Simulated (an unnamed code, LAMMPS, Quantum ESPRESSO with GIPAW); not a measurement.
# From local structure to NMR parameters in Si4Al6Ca4O21

The model is an aluminosilicate glass of 35 atoms, Si4Al6Ca4O21, relaxed by DFT.

| atom | surroundings | further | mean bond (Å) | bridge angle (°) |
| --- | --- | --- | --- | --- |
| Al5 | Al[4] | next 3 Al, 1 Si | 1.793 | 129 |
| Al6 | Al[4] | next 1 Al, 3 Si | 1.749 | 133 |
| Al7 | Al[4] | next 1 Al, 3 Si (an anion bridges three) | 1.805 | 136 |
| Al8 | Al[4] | next 2 Al, 2 Si (an anion bridges three) (a shared edge) | 1.770 | 127 |
| Al9 | Al[5] | next 2 Al, 3 Si (an anion bridges three) (a shared edge) | 1.906 | 125 |
| Al10 | Al[4] | next 3 Al, 1 Si (an anion bridges three) | 1.795 | 122 |
| Ca11 | Ca[6] | - | 2.494 | - |
| Ca12 | Ca[6] | - | 2.484 | - |
| Ca13 | Ca[7] | - | 2.424 | - |
| Ca14 | Ca[5] | - | 2.489 | - |
| O15 | O on 3 (AlAlSi) | - | 1.806 | - |
| O16 | non-bridging Si-O | near 3 Ca | 1.613 | - |
| O17 | bridging Al-O-Si | near 1 Ca | 1.686 | 163 |
| O18 | bridging Al-O-Al | near 2 Ca | 1.819 | 96 |
| O19 | O on 3 (AlAlSi) | - | 1.850 | - |
| O20 | bridging Al-O-Si | near 1 Ca | 1.738 | 126 |
| O21 | bridging Si-O-Si | near 1 Ca | 1.667 | 129 |
| O22 | bridging Al-O-Al | near 1 Ca | 1.813 | 127 |
| O23 | bridging Al-O-Si | near 1 Ca | 1.676 | 131 |
| O24 | bridging Si-O-Si | - | 1.638 | 155 |
| O25 | bridging Al-O-Al | near 1 Ca | 1.756 | 119 |
| O26 | bridging Al-O-Al | near 1 Ca | 1.739 | 122 |
| O27 | bridging Al-O-Al | near 1 Ca | 1.769 | 126 |
| O28 | bridging Al-O-Si | near 1 Ca | 1.706 | 117 |
| O29 | bridging Al-O-Si | near 1 Ca | 1.775 | 150 |
| O30 | non-bridging Al-O | near 2 Ca | 1.733 | - |
| O31 | bridging Al-O-Si | near 1 Ca | 1.728 | 141 |
| O32 | bridging Al-O-Si | near 1 Ca | 1.684 | 166 |
| O33 | bridging Al-O-Si | near 1 Ca | 1.731 | 152 |
| O34 | bridging Al-O-Si | near 2 Ca | 1.754 | 120 |
| O35 | non-bridging Al-O | near 2 Ca | 1.736 | - |

**Question.** What NMR parameters does DFT with PBE give for these sites (GIPAW shieldings, PAW field gradients)?

Shifts follow from reference lines fitted to measured solids with this functional and these files. 27Al: δ = (560.1 − σ) / 0.902, zero at aqueous Al3+, fitted to 7 measured sites in Al2O3, Al2PO4(OH)3, Al2SiO5, AlOOH, AlPO4 and Na2Al2B2O7, with a scatter of 4.0 ppm (standard error over the points kept). Those crystals were relaxed in atoms and cell by the unnamed code on the PAW set used for this model (soft_1). The σ that goes into the line is σ_iso plus the shape term of a spherical sample, 7.9 ppm here. No line is used for 43Ca: fewer than four measured compounds were at hand. Of the shifts, some of 27Al (fitted from 12.6 to 70.3 ppm) lie beyond the fitted range, where the error can exceed the scatter.

σ_iso holds no macroscopic shape term. C_Q is for 27Al, 17O and 43Ca.

| atom | σ_iso (ppm) | span (ppm) | δ_iso (ppm) | C_Q (MHz) | η_Q |
| --- | --- | --- | --- | --- | --- |
| Al5 | 482.9 | 52.2 | 76.8 | -7.01 | 0.61 |
| Al6 | 483.9 | 51.6 | 75.6 | -7.46 | 0.73 |
| Al7 | 493.2 | 87.8 | 65.4 | -11.52 | 0.14 |
| Al8 | 490.2 | 79.4 | 68.7 | 11.56 | 0.89 |
| Al9 | 517.6 | 40.0 | 38.4 | 11.88 | 0.45 |
| Al10 | 482.0 | 82.4 | 77.9 | 12.04 | 0.77 |
| Ca11 | 1046 | 162 | - | 3.67 | 1.00 |
| Ca12 | 1082 | 202 | - | 5.92 | 0.48 |
| Ca13 | 1044 | 77 | - | 2.81 | 0.31 |
| Ca14 | 1101 | 173 | - | -3.79 | 0.62 |
| O15 | 194.3 | 42.6 | - | 4.91 | 0.50 |
| O16 | 111.5 | 71.6 | - | -3.34 | 0.51 |
| O17 | 190.0 | 43.0 | - | -4.11 | 0.12 |
| O18 | 110.3 | 78.7 | - | 3.02 | 0.64 |
| O19 | 154.4 | 31.3 | - | -4.69 | 0.67 |
| O20 | 164.0 | 25.5 | - | 4.27 | 0.81 |
| O21 | 168.4 | 46.1 | - | -5.02 | 0.41 |
| O22 | 104.8 | 122.9 | - | -2.86 | 0.19 |
| O23 | 186.8 | 64.0 | - | -3.39 | 0.93 |
| O24 | 186.7 | 67.3 | - | -6.15 | 0.30 |
| O25 | 171.7 | 74.4 | - | -2.53 | 0.89 |
| O26 | 170.7 | 43.1 | - | 1.56 | 0.99 |
| O27 | 170.0 | 54.3 | - | 2.68 | 0.88 |
| O28 | 179.1 | 45.5 | - | -3.83 | 0.78 |
| O29 | 164.4 | 43.8 | - | -4.84 | 0.50 |
| O30 | 77.3 | 170.5 | - | -1.95 | 0.33 |
| O31 | 178.7 | 45.7 | - | -4.52 | 0.51 |
| O32 | 182.0 | 25.4 | - | -4.32 | 0.17 |
| O33 | 200.8 | 57.9 | - | -4.82 | 0.10 |
| O34 | 166.3 | 32.9 | - | -3.56 | 0.57 |
| O35 | 54.8 | 164.2 | - | -1.65 | 0.47 |

Higher coordination shields Al: the mean shift drops by 35 ppm for each further neighbour, judged on single atoms in some classes. Non-bridging oxygens have smaller couplings than bridging ones (mean P_Q 2.4 against 4.0 MHz), as their bonds to the modifiers are more ionic. Al-O-Si bridges have a mean P_Q of 4.4 MHz and Si-O-Si bridges 5.7 MHz, the drop that parts them in ¹⁷O MQMAS. The shares of structural units belong to this one small cell, cooled at 100 K/ps, and are not those of a real glass; strain and the lack of motion tend to raise C_Q of tetrahedral and modifier sites. Non-bridging oxygen on aluminium is rare in real glasses unless modifiers are in large excess, and a fast quench makes more of it. In tests on four oxide crystals this set-up gave field gradients 4 to 9 % above those of a second PAW code at oxygen, and 6 % below at Al in corundum. Semilocal functionals place the empty d states of Ca too low, which deshields neighbouring O and F too much. The k mesh (2×2×2, shifted) is coarse and was not converged for this cell.

Wall times in the study that this comes from, which may hold more runs than are used here (PBE, Ca4Al6Si4O21, 35 atoms, k-mesh 2×2×2), on shared hosts:

| program | run | cutoff | hardware | wall time |
| --- | --- | --- | --- | --- |
| unnamed code | SCF and fields at the nuclei | 420 eV | 4 threads of Arm Neoverse V1 | 22 s |

Each time is that of one step. Some steps read the files of earlier runs, which need not all be listed here.

[Hosts, paths, dates, database ids (printed as entryN), source tags and the programs' standing remarks are cut or masked in the printed files.]

[Where a shifted k mesh is named, it is that of the shielding runs; field gradients and relaxations by the unnamed code can have run on the unshifted mesh.]

[This study's Quantum ESPRESSO runs used a patched development version (8.0dev).]
